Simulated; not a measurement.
# Ga(1−x)Al(x)As (zinc blende start): ordered cells across the composition range, part 2 of 2

Aim: how do volume, mixing energy and zone-centre response change with x in Ga(1−x)Al(x)As (zinc blende start)?

DFT LDA, scalar-relativistic, plane waves, PAW; PAW set soft_1.

So far, highest mode at the zone centre of this cell (no LO-TO term) (cm⁻¹): step 4 (zone-centre modes of the member: x = 0) 269. The relaxed cell has a = 5.629 Å (conventional setting).

## (7) Zone-centre modes of the member: x = 1

The zone-centre modes follow for x = 1, with the response to a field. This cell is a multiple of the primitive cell of the parent lattice, whose zone-edge modes fold onto its centre.

input.yaml reads:

```yaml
crystal:
  lattice:
    - [5.6289683408, 0.0, 0.0]
    - [0.0, 5.6289683408, 0.0]
    - [0.0, 0.0, 5.6289683408]
  atoms:
    - { symbol: Al, position: [0.0, 0.0, 0.0] }
    - { symbol: Al, position: [0.5, 0.5, 0.0] }
    - { symbol: Al, position: [0.5, 0.0, 0.5] }
    - { symbol: Al, position: [0.0, 0.5, 0.5] }
    - { symbol: As, position: [0.25, 0.25, 0.25] }
    - { symbol: As, position: [0.75, 0.75, 0.25] }
    - { symbol: As, position: [0.75, 0.25, 0.75] }
    - { symbol: As, position: [0.25, 0.75, 0.75] }
kpoints:
  mp_grid: { grid: [6, 6, 6] }
hamiltonian:
  xc: lda
  pseudopotentials: { kind: paw, paw: { folder: soft_1 }, xc_functional: pbe }
scf:
  occupations: { method: fixed }
output:
  eigenvalues: true
phonons:
  method: dfpt
  dielectric: true
  rigid_motions: translations
```

Command:

```console
dft run input.yaml --threads 4 --pin off --max-ram 16384MiB --backend cpu --events-out ev --progress --plain --runs-dir out
```

Numbers of over 12 decimals in the logs are rounded to 6 here.

The log of the run:

```text
[...]
Crystal: 8 atoms, lattice volume = 178.355 Å³
Basis set: ecut = 420 eV, 3431 PW (Γ), exchange–correlation on 80×80×80 points (8 copies of the dense FFT grid, shifted against one another)
Bands: 44, of which v1, the nominal top of the filled ones, is band 36 counted from 1 (35 counted from 0)
Symmetry: 96 space group operations
k-points: 68 of 216 (irreducible under 2 space group operations, time reversal used)
[...]
optical modes at Γ + LO–TO along q̂ = [1.0000, 0.0000, 0.0000]:
      ω (cm⁻¹)  modes    IR ((D/Å)²/amu)
[...]
optical modes at Γ + LO–TO along q̂ = [0.0000, 1.0000, 0.0000]:
      ω (cm⁻¹)  modes    IR ((D/Å)²/amu)
[...]
optical modes at Γ + LO–TO along q̂ = [0.0000, 0.0000, 1.0000]:
      ω (cm⁻¹)  modes    IR ((D/Å)²/amu)
[...]
331.84      6             0.0000
        358.33      2            42.9905
        388.69      3             0.0000
        394.47      1            21.4953
[key lines of the parts left out:]
SCF converged after 10 iterations
Free energy (F): -21149.983472 eV
Fermi energy:    6.043455 eV
```

Elapsed: 1.8 min, on 4 threads of Arm Neoverse V1, shared host; peak memory 2.4 GiB; 6.8 min of CPU time.

Without the LO-TO term. Patterns of degenerate modes are one choice out of their space. The modes at Γ (shares of kinetic energy by element, %):

| mode | frequency (cm⁻¹) | Al % | As % |
| --- | --- | --- | --- |
| 1 | 0.0 | 26 | 74 |
| 2 | 0.0 | 26 | 74 |
| 3 | 0.0 | 26 | 74 |
| 4 | 94.5 | 27 | 73 |
| 5 | 94.5 | 27 | 73 |
| 6 | 94.5 | 27 | 73 |
| 7 | 94.5 | 27 | 73 |
| 8 | 94.5 | 27 | 73 |
| 9 | 94.5 | 27 | 73 |
| 10 | 213.1 | 0 | 100 |
| 11 | 213.1 | 0 | 100 |
| 12 | 213.1 | 0 | 100 |
| 13 | 331.8 | 73 | 27 |
| 14 | 331.8 | 73 | 27 |
| 15 | 331.8 | 73 | 27 |
| 16 | 331.8 | 73 | 27 |
| 17 | 331.8 | 73 | 27 |
| 18 | 331.8 | 73 | 27 |
| 19 | 358.3 | 74 | 26 |
| 20 | 358.3 | 74 | 26 |
| 21 | 358.3 | 74 | 26 |
| 22 | 388.7 | 100 | 0 |
| 23 | 388.7 | 100 | 0 |
| 24 | 388.7 | 100 | 0 |

Displacements in mode 5 (94.5 cm⁻¹), the largest set to 1:
```
Al1  0.28 -0.36 -0.10
Al2 -0.04  1.00  0.10
Al3  0.04  0.36 -0.67
Al4 -0.28 -1.00  0.67
As5 -0.06  0.40 -0.51
As6  0.69 -0.16  0.51
As7 -0.69 -0.40  0.82
As8  0.06  0.16 -0.82
```

Displacements in mode 23 (388.7 cm⁻¹), the largest set to 1:
```
Al1  0.00  1.00  0.16
Al2  0.00 -1.00  0.16
Al3  0.00  1.00 -0.16
Al4  0.00 -1.00 -0.16
As5  0.00  0.00  0.00
As6  0.00  0.00  0.00
As7  0.00  0.00  0.00
As8  0.00  0.00  0.00
```

Levels of the cell without the LO-TO term. Infrared lines, with heights relative to the strongest:

| position (cm⁻¹) | relative intensity |
| --- | --- |
| 94 | 0.0 |
| 213 | 0.0 |
| 332 | 0.0 |
| 358 | 100 |
| 389 | 0.0 |

Without the field, and with the three translations set apart, the lowest mode of the cell is real, 94.5 cm⁻¹, and the highest lies at 388.7 cm⁻¹.

The log warns of the k mesh: “the force constants stand on the 6×6×6 k-mesh, whose period is 10.70 times the interband length at k = (0.0000, 0.0000, 0.0000), direct gap 1.325 eV, under 14: take them and everything formed from them as unconverged”. So the frequencies of this run count as unconverged too.

## (8) First relaxation: x = 0.5

The cell for x = 0.5 and its atoms are relaxed from a typed start.

System of this step: AlGaAs2. It takes space group P-4m2 (No. 115, tetragonal). Conventional cell: a = 3.999 Å, b = 3.999 Å, c = 5.655 Å, α = 90.00°, β = 90.00°, γ = 90.00°. Nearest to Al lie 4 As at 2.45 Å. Nearest to Ga lie 4 As at 2.45 Å. Nearest to As lie 2 Al at 2.45 Å and 2 Ga at 2.45 Å. Farther neighbours are not listed.

input.yaml reads:

```yaml
crystal:
  lattice:
    - [5.655, 0.0, 0.0]
    - [0.0, 5.655, 0.0]
    - [0.0, 0.0, 5.655]
  atoms:
    - { symbol: Al, position: [0.0, 0.0, 0.0] }
    - { symbol: Al, position: [0.5, 0.5, 0.0] }
    - { symbol: Ga, position: [0.5, 0.0, 0.5] }
    - { symbol: Ga, position: [0.0, 0.5, 0.5] }
    - { symbol: As, position: [0.25, 0.25, 0.25] }
    - { symbol: As, position: [0.75, 0.75, 0.25] }
    - { symbol: As, position: [0.75, 0.25, 0.75] }
    - { symbol: As, position: [0.25, 0.75, 0.75] }
kpoints:
  mp_grid: { grid: [6, 6, 6] }
hamiltonian:
  xc: lda
  pseudopotentials: { kind: paw, paw: { folder: soft_1 }, xc_functional: pbe }
scf:
  occupations: { method: gaussian, width: 0.02 }
output:
  forces: true
  stress: true
  eigenvalues: true
relax:
  adjacent_minimum: "off"
  f_tol: 0.004
  max_steps: 80
  cell: { stress_tol: 0.04 }
```

The log of the run:

```text
[...]
Crystal: 8 atoms, lattice volume = 180.841 Å³
Basis set: ecut = 420 eV, 3575 PW (Γ)
Bands: 56, of which v1, the nominal top of the filled ones, is band 46 counted from 1 (45 counted from 0)
Symmetry: 16 space group operations
[...]
k-points: 40 of 216 (time reversal used)
[...]
cell:  # Å, volume = 177.2277 Å³
    - [5.618496, 0, 0]
    - [0, 5.618496, 0]
    - [0, 0, 5.614247]
  atoms:
    - { symbol: Al, position: [0, 0, 0] }
    - { symbol: Al, position: [0.5, 0.5, 0] }
    - { symbol: Ga, position: [0.5, 0, 0.5] }
    - { symbol: Ga, position: [0, 0.5, 0.5] }
    - { symbol: As, position: [0.25, 0.25, 0.250221] }
    - { symbol: As, position: [0.75, 0.75, 0.250221] }
    - { symbol: As, position: [0.75, 0.25, 0.749779] }
    - { symbol: As, position: [0.25, 0.75, 0.749779] }
[key lines of the parts left out:]
SCF converged after 6 iterations
Free energy (F): -27537.567060 eV
Fermi energy:    7.502305 eV
P = ⅓ Tr σ = 0.0038 GPa (0.038 kbar)
```

Run time: 51 s. Hardware: 4 threads; peak memory 0.69 GiB; 3.3 min of CPU time.

Step by step:

| step | energy less that of the first step (eV) | largest force component (eV/Å) | pressure (GPa) | volume (Å³) |
| --- | --- | --- | --- | --- |
| 1 | 0.0000 | 0.0141 | -1.44 | 180.84 |
| 2 | -0.0169 | 0.0007 | -0.14 | 177.58 |
| 3 | -0.0171 | 0.0005 | 0.01 | 177.23 |
| 4* | -0.0166 | 0.0005 | 0.00 | 177.23 |

Relaxation steps marked * repeat the geometry before them on a plane-wave basis chosen anew for their cell, so energy and pressure can jump there.

The run keeps the 16 symmetry operations that it works with, so distortions that break them were not tested.

| cell as run | before | after | change |
| --- | --- | --- | --- |
| a (Å) | 5.655 | 5.618 | -0.6 % |
| b (Å) | 5.655 | 5.618 | -0.6 % |
| c (Å) | 5.655 | 5.614 | -0.7 % |
| volume (Å³/atom) | 22.61 | 22.15 | -2.0 % |

The relaxed structure:

```cif
data_structure
_symmetry_space_group_name_H-M 'P 1'
_symmetry_Int_Tables_number 1
_cell_length_a 5.6185
_cell_length_b 5.6185
_cell_length_c 5.6142
_cell_angle_alpha 90.000
_cell_angle_beta 90.000
_cell_angle_gamma 90.000
_cell_volume 177.23
loop_
_atom_site_label
_atom_site_type_symbol
_atom_site_fract_x
_atom_site_fract_y
_atom_site_fract_z
_atom_site_occupancy
Al1 Al 0.00000 0.00000 0.00000 1
Al2 Al 0.50000 0.50000 0.00000 1
Ga3 Ga 0.50000 0.00000 0.50000 1
Ga4 Ga 0.00000 0.50000 0.50000 1
As5 As 0.25000 0.25000 0.25022 1
As6 As 0.75000 0.75000 0.25022 1
As7 As 0.75000 0.25000 0.74978 1
As8 As 0.25000 0.75000 0.74978 1
```

The relaxation ends at 22.15 Å³/atom.

The cell shrank by 2.0 % in volume.

## (9) A member of the series: x = 0.5

The relaxation for x = 0.5 is finished with tight tolerances.

input.yaml, the sections that differ from step 8:

```yaml
crystal:
  lattice:
    - [5.6184956224, 0.0, 0.0]
    - [0.0, 5.6184956224, 0.0]
    - [0.0, 0.0, 5.6142467811]
  atoms:
    - { symbol: Al, position: [0.0, 0.0, 0.0] }
    - { symbol: Al, position: [0.5, 0.5, 0.0] }
    - { symbol: Ga, position: [0.5, 0.0, 0.5] }
    - { symbol: Ga, position: [0.0, 0.5, 0.5] }
    - { symbol: As, position: [0.25, 0.25, 0.2502210649] }
    - { symbol: As, position: [0.75, 0.75, 0.2502210649] }
    - { symbol: As, position: [0.75, 0.25, 0.7497789351] }
    - { symbol: As, position: [0.25, 0.75, 0.7497789351] }
scf:
  occupations: { method: fixed }
relax:
  adjacent_minimum: "off"
  f_tol: 0.001
  max_steps: 60
  cell: { stress_tol: 0.01 }
# kpoints, hamiltonian, output: as in step 8
```

The log of the run:

```text
[...]
Crystal: 8 atoms, lattice volume = 177.228 Å³
Basis set: ecut = 420 eV, 3431 PW (Γ)
Bands: 56, of which v1, the nominal top of the filled ones, is band 46 counted from 1 (45 counted from 0)
Symmetry: 16 space group operations
[...]
k-points: 40 of 216 (time reversal used)
[...]
- [0.0, 5.6184956224, 0.0]
    - [0.0, 0.0, 5.6142467811]
  atoms:
    - { symbol: Al, position: [0.0, 0.0, 0.0] }
    - { symbol: Al, position: [0.5, 0.5, 0.0] }
    - { symbol: Ga, position: [0.5, 0.0, 0.5] }
    - { symbol: Ga, position: [0.0, 0.5, 0.5] }
    - { symbol: As, position: [0.25, 0.25, 0.2502210649] }
    - { symbol: As, position: [0.75, 0.75, 0.2502210649] }
    - { symbol: As, position: [0.75, 0.25, 0.7497789351] }
    - { symbol: As, position: [0.25, 0.75, 0.7497789351] }
[key lines of the parts left out:]
SCF converged after 7 iterations
Free energy (F): -27537.567060 eV
Fermi energy:    6.989075 eV
P = ⅓ Tr σ = 0.0038 GPa (0.038 kbar)
```

Run time: 29 s. Hardware: 4 threads; peak memory 0.67 GiB.

Little changed from the start: no atom moved by 0.005 Å and no cell edge by 0.1 %.

The largest force component left is 0.52 meV/Å.

## (10) Modes of this member: x = 0.5

The zone-centre modes follow for x = 0.5, with the response to a field. This cell is a multiple of the primitive cell of the parent lattice, whose zone-edge modes fold onto its centre.

input.yaml, as its differences from that of step 9:

```diff
@@ -22,9 +22,6 @@
 output:
-  forces: true
-  stress: true
   eigenvalues: true
-relax:
-  adjacent_minimum: "off"
-  f_tol: 0.001
-  max_steps: 60
-  cell: { stress_tol: 0.01 }
+phonons:
+  method: dfpt
+  dielectric: true
+  rigid_motions: translations
```

The log of the run:

```text
[...]
Crystal: 8 atoms, lattice volume = 177.228 Å³
Basis set: ecut = 420 eV, 3431 PW (Γ), exchange–correlation on 80×80×80 points (8 copies of the dense FFT grid, shifted against one another)
Bands: 56, of which v1, the nominal top of the filled ones, is band 46 counted from 1 (45 counted from 0)
Symmetry: 16 space group operations
k-points: 112 of 216 (irreducible under 1 space group operation, time reversal used)
[...]
ω (cm⁻¹)  modes    IR ((D/Å)²/amu)
[...]
optical modes at Γ + LO–TO along q̂ = [0.0000, 1.0000, 0.0000]:
      ω (cm⁻¹)  modes    IR ((D/Å)²/amu)
[...]
optical modes at Γ + LO–TO along q̂ = [0.0000, 0.0000, 1.0000]:
      ω (cm⁻¹)  modes    IR ((D/Å)²/amu)
[...]
338.00      1             0.0000
        356.01      2            21.8546
        363.96      2             0.0000
        389.98      1            12.6075
[key lines of the parts left out:]
SCF converged after 11 iterations
Free energy (F): -27537.567061 eV
Fermi energy:    6.989075 eV
```

Elapsed: 8.3 min, on 4 threads; peak memory 4.5 GiB; 32 min of CPU time.

Without the LO-TO term. Patterns of degenerate modes are one choice out of their space. Modes at Γ, with each element's share of the kinetic energy:

| mode | frequency (cm⁻¹) | Al % | Ga % | As % |
| --- | --- | --- | --- | --- |
| 1 | 0.0 | 11 | 28 | 61 |
| 2 | 0.0 | 11 | 28 | 61 |
| 3 | 0.0 | 11 | 28 | 61 |
| 4 | 72.6 | 0 | 55 | 45 |
| 5 | 83.6 | 11 | 34 | 55 |
| 6 | 83.6 | 11 | 34 | 55 |
| 7 | 84.6 | 16 | 24 | 60 |
| 8 | 84.6 | 16 | 24 | 60 |
| 9 | 97.6 | 28 | 0 | 72 |
| 10 | 212.5 | 0 | 0 | 100 |
| 11 | 216.9 | 0 | 0 | 100 |
| 12 | 220.0 | 0 | 0 | 100 |
| 13 | 242.5 | 0 | 64 | 36 |
| 14 | 242.5 | 0 | 64 | 36 |
| 15 | 247.4 | 0 | 45 | 55 |
| 16 | 252.4 | 2 | 71 | 27 |
| 17 | 252.6 | 1 | 47 | 52 |
| 18 | 252.6 | 1 | 47 | 52 |
| 19 | 338.0 | 72 | 0 | 28 |
| 20 | 356.0 | 72 | 1 | 27 |
| 21 | 356.0 | 72 | 1 | 27 |
| 22 | 364.0 | 88 | 2 | 10 |
| 23 | 364.0 | 88 | 2 | 10 |
| 24 | 373.5 | 87 | 0 | 12 |

Levels of the cell without the LO-TO term. Infrared lines, with heights relative to the strongest:

| position (cm⁻¹) | relative intensity |
| --- | --- |
| 73 | 0.0 |
| 84 | 0.0 |
| 85 | 0.2 |
| 98 | 0.0 |
| 212 | 0.0 |
| 217 | 0.0 |
| 220 | 0.0 |
| 242 | 0.0 |
| 247 | 0.0 |
| 252 | 25 |
| 253 | 40 |
| 338 | 0.0 |
| 356 | 100 |
| 364 | 0.0 |
| 374 | 51 |

Without the field, and with the three translations set apart, the lowest mode of the cell is real, 72.6 cm⁻¹, and the highest lies at 373.5 cm⁻¹.

The log warns of the k mesh: “the force constants stand on the 6×6×6 k-mesh, whose period is 8.71 times the interband length at k = (0.0000, 0.0000, 0.0000), direct gap 1.054 eV, under 14: take them and everything formed from them as unconverged”. So the frequencies of this run count as unconverged too.

## (11) The series together

The members are set side by side, also those not shown above.

One ordering for each x; the mixing energy is counted from the straight line between the two end members. Cells along the composition range:

| x | space group | mixing energy (meV/atom) | volume (Å³/atom) | first cell vector (Å) | third cell vector (Å) | gap on mesh (eV) |
| --- | --- | --- | --- | --- | --- | --- |
| 0 | F-43m | 0 | 21.98 | 5.603 | 5.603 | 0.4921 |
| 0.25 | P-43m | 3.66 | 22.07 | 5.61 | 5.61 | 0.8094 |
| 0.5 | P-4m2 | 4.8 | 22.15 | 5.619 | 5.614 | 1.026 |
| 0.75 | P-43m | 3.54 | 22.23 | 5.623 | 5.623 | 1.074 |
| 1 | F-43m | 0 | 22.29 | 5.629 | 5.629 | 1.325 |

Levels at the zone centre of the cell, translations apart; modes folded in from the zone edge are among them, so a column need not follow one mode; no LO-TO term but where the field is named. The axis is the Cartesian z axis of the cell. Zone-centre values along the composition range:

| x | lowest level (cm⁻¹) | highest level (cm⁻¹) | IR-weighted mean mode (cm⁻¹) | ε∞ along the axis | ε∞ across the axis, mean | ε0 along the axis | ε0 across the axis, mean | largest Born charge in size, a third of the trace (e) | top mode with the field, highest of q along x, y and z (cm⁻¹) |
| --- | --- | --- | --- | --- | --- | --- | --- | --- | --- |
| 0 | 75.29 | 268.9 | 268.9 | 14.79 | 14.79 | 16.67 | 16.67 | 2.096 | 285.5 |
| 0.25 | 73.97 | 361.3 | 303.2 | 12.72 | 12.72 | 14.61 | 14.61 | 2.132 | 369.5 |
| 0.5 | 72.64 | 373.5 | 328.7 | 11.38 | 11.42 | 13.37 | 13.32 | 2.176 | 390 |
| 0.75 | 82.76 | 377.4 | 346.5 | 10.38 | 10.38 | 12.36 | 12.36 | 2.222 | 391.1 |
| 1 | 94.48 | 388.7 | 358.3 | 9.45 | 9.45 | 11.45 | 11.45 | 2.15 | 394.5 |

## (12) Summary of results

| Property | Result |
| --- | --- |
| members | 5 |
| highest level (no LO-TO term), x = 0 | 268.9 cm⁻¹ |
| highest level (no LO-TO term), x = 1 | 388.7 cm⁻¹ |

The volume departs from the straight line between the end members by at most +0.06 %, at x = 0.5. The mixing energy is largest in size at x = 0.5, +4.8 meV/atom, so these ordered cells lie above the separated end members at zero temperature. The gap on the mesh runs between 0.49 and 1.32 eV, at a semilocal level and read in the zone of the supercell. A cell of 8 atoms repeats one ordering, while a real alloy is disordered, so its lines broaden and gaps and mixing energies differ. With the field response the log warns that the k mesh is coarse for the force constants too, so the frequencies are to be taken as unconverged. These are harmonic frequencies at zero temperature: anharmonic shifts, linewidths and thermal expansion are left out. In at least one run the field response is not settled by the k meshes in reach, so its dielectric tensor, Born charges and longitudinal modes are rough. The PAW files were made for PBE; the program adapts parts of them to the functional of the run, but their partial waves stay those of PBE, an approximation that was not tested in this session.

[Logs are printed without paths, hosts, clocks, repeated set-up lines and the standing remarks that a program may print on its own settings, such as how far it seeks lower states.]

[Hosts, paths, dates, database ids (printed as entryN), source tags and the programs' standing remarks are cut or masked in the printed files.]
